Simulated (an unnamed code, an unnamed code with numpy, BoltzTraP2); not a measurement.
# Strain and the band edges of Ca2TeSe (invented, alpha-NaFeO2 type), part 2 of 2

Wanted: volume and shear deformation potentials of Ca2TeSe (invented, alpha-NaFeO2 type), with elastic constants from the same runs. The cell was relaxed beforehand at this level; its volume lies 5.2 % under that of the starting entry.

unnamed code; DFT PBEsol, scalar-relativistic, plane waves, PAW.

So far. Step 5 (Strained cell: uniform, -0.5 %): The pressure is 0.72 GPa.

## (9) Strained cell: along z, -0.5 %

The opposite sign, so that central differences cancel the even orders.

The cell differs from the one that the last finished run ended in (a 7.500 → 7.433 Å, b 7.500 → 7.433 Å, c 7.500 → 7.433 Å, α 33.3 → 33.6°, β 33.3 → 33.6°, γ 33.3 → 33.6°).

File input.yaml:

```yaml
crystal:
  lattice:
    - [2.1463601032, 1.2392014191, 7.0079781926]
    - [-2.1463601032, 1.2392014191, 7.0079781926]
    - [0.0, -2.4784033309, 7.0079781064]
  atoms:
    - { symbol: Se, position: [1.0, 0.0, 0.0] }
    - { symbol: Te, position: [0.5, 0.5, 0.5] }
    - { symbol: Ca, position: [0.2555272463, 0.2555272463, 0.2555272463] }
    - { symbol: Ca, position: [0.7444727537, 0.7444727537, 0.7444727537] }
kpoints:
  mp_grid: { grid: [6, 6, 6] }
hamiltonian:
  xc: pbesol
scf:
  occupations: { method: gaussian, width: 0.01 }
  n_extra_bands: 8
output:
  forces: true
  stress: true
  eigenvalues: true
  eigenstates:
    kpoints: [[0.0, 0.5, 0.5], [0.5, 0.0, 0.5], [0.5, 0.5, 0.0], [0.0, 0.0, 0.0]]
  write_potential: true
  volumetric_format: npy
relax:
  adjacent_minimum: "off"
  f_tol: 0.002
  max_steps: 30
```

The run is started by

```bash
> dft run input.yaml --threads 2 --pin off --max-ram 5120MiB --backend cpu --events-out ev --progress --plain --runs-dir out
```

Numbers of over 12 decimals in the logs are rounded to 6 here.

The program printed:

```text
[...]
Crystal: 4 atoms, lattice volume = 111.838 Å³
Basis set: ecut = 420 eV, 2171 PW (Γ), FFT grids on a1−a2, a2, −a2+a3, exchange–correlation on 60×100×60 points (8 copies of the dense FFT grid, shifted against one another)
Bands: 34, of which v1, the nominal top of the filled ones, is band 26 counted from 1 (25 counted from 0)
Symmetry: 12 space group operations
[...]
--- Relaxed structure (3 steps of the walk, 2 accepted, 0 SCFs on fresh bases) ---
  F+E_penalty+E_count = -15920.53373594 eV   max|allowed force component| = 2.111e-5 eV/Å
  atoms:
    - { symbol: Se, position: [1.0, -5.551115123125783e-17, 0.0] }
    - { symbol: Te, position: [0.5, 0.5, 0.500000] }
    - { symbol: Ca, position: [0.255543, 0.255543, 0.255543] }
    - { symbol: Ca, position: [0.744457, 0.744457, 0.744457] }
[key lines of the parts left out:]
SCF converged after 4 iterations
Free energy (F): -15920.533736 eV
Fermi energy:    8.342113 eV
P = ⅓ Tr σ = 0.2418 GPa (2.418 kbar)
```

It took 6.7 s on 2 threads of Intel Xeon Platinum 8488C (Sapphire Rapids), shared host; peak memory 0.53 GiB; 13 s of CPU time.

From the run's Fermi level; bands 1 to 26 are filled. Levels at the listed points:

```
 k1   k2   k3  band 24 (eV)  band 25 (eV)  band 26 (eV)  band 27 (eV)  band 28 (eV)  band 29 (eV)
  0  0.5  0.5        -2.235        -1.909        -1.635        0.6767         2.946         3.431
0.5    0  0.5        -2.235        -1.909        -1.635        0.6767         2.946         3.431
0.5  0.5    0        -2.235        -1.909        -1.635        0.6767         2.946         3.431
  0    0    0       -0.9307       -0.6766       -0.6766         2.006         2.321         2.321
```

## (10) Deformation potentials

Levels of different cells share no zero. Differences between bands need none; single edges are taken against a deep semicore band.

This step: DFT PBEsol, scalar-relativistic, plane waves, PAW (unnamed code with numpy post-processing).

This step gave:

- modulus for uniform scaling (Voigt): 45.8 GPa
- conduction volume potential: 1.319 eV, from the deepest semicore band
- valence volume potential: -1.73 eV, from the deepest semicore band
- longitudinal constants: 82.7, 82.7, 75.8 GPa, along x, y and z of the run's Cartesian frame, ions relaxed
- effective acoustic potentials: 1.42, 3.09 eV, electrons and holes, as the scattering model takes them: the volume part, with a shear part where a uniaxial potential or b and d were obtained; below cubic symmetry the r.m.s. over the strain directions that were run, each counted once
- bulk modulus: 45.8 GPa
- volume deformation potential of the gap: 3.049 eV, dE_gap/dlnV
- pressure coefficient of the gap: -66.7 meV/GPa

Central differences at +-0.005; hydro per unit volume strain; mean over a degenerate set; potential at the nuclei: smooth potential under a Gaussian of 0.2 Å, mean over atoms; neither reference gives absolute potentials. Deformation, by row:

```
strain        band  point  kx (Å⁻¹)  ky (Å⁻¹)  kz (Å⁻¹)  dE/d(strain), from the electrostatic potential at the nuclei (eV)  the same from the deepest semicore band (eV)  lowest branch less the mean (eV)  highest branch less the mean (eV)
 hydro  conduction      F     0.732     0.423    -0.297                                                                  -                                         1.319                                 -                                  -
 hydro     valence      Γ         0         0         0                                                                  -                                         -1.73                                 0                                  0
    xx  conduction      F     0.732     0.423    -0.297                                                                  -                                         1.226                                 -                                  -
    xx  conduction      F         0    -0.845    -0.297                                                                  -                                         0.951                                 -                                  -
    xx     valence      Γ         0         0         0                                                                  -                                        -3.375                             -2.38                               2.38
    zz  conduction      F     0.732     0.423    -0.297                                                                  -                                         1.654                                 -                                  -
    zz     valence      Γ         0         0         0                                                                  -                                         1.447                                 0                                  0
```

One per cent more volume, by uniform scaling, moves the gap of 1.36 eV by +30 meV.

## (11) Results

| Quantity | Value |
| --- | --- |
| modulus for uniform scaling (Voigt) | 45.8 GPa |
| conduction volume potential | 1.319 eV, from the deepest semicore band |
| valence volume potential | -1.73 eV, from the deepest semicore band |
| longitudinal constants | 82.7, 82.7, 75.8 GPa, along x, y and z of the run's Cartesian frame, ions relaxed |
| effective acoustic potentials | 1.42, 3.09 eV, electrons and holes, as the scattering model takes them: the volume part, with a shear part where a uniaxial potential or b and d were obtained; below cubic symmetry the r.m.s. over the strain directions that were run, each counted once |
| bulk modulus | 45.8 GPa |
| volume deformation potential of the gap | 3.049 eV, dE_gap/dlnV |
| pressure coefficient of the gap | -66.7 meV/GPa |

In words: The gap changes by 3.05 eV per unit of uniform volume strain, and by -67 meV per GPa of hydrostatic pressure. Uniform shrinking of the cell narrows the gap. Differences between bands need no reference. Shifts of a single edge depend on the reference, and the one used here is not absolute. Spin–orbit coupling is left out, which can shift and split bands of the heavier elements. The structure was built on a prototype and is not known to exist; its stability against other structures was not tested.

[Launcher and loader lines and one remark on files are left out of these logs.]

[Logs are printed without paths, hosts, clocks, repeated set-up lines and the standing remarks that a program may print on its own settings, such as how far it seeks lower states.]

[Hosts, paths, dates, database ids (printed as entryN), source tags and the programs' standing remarks are cut or masked in the printed files.]
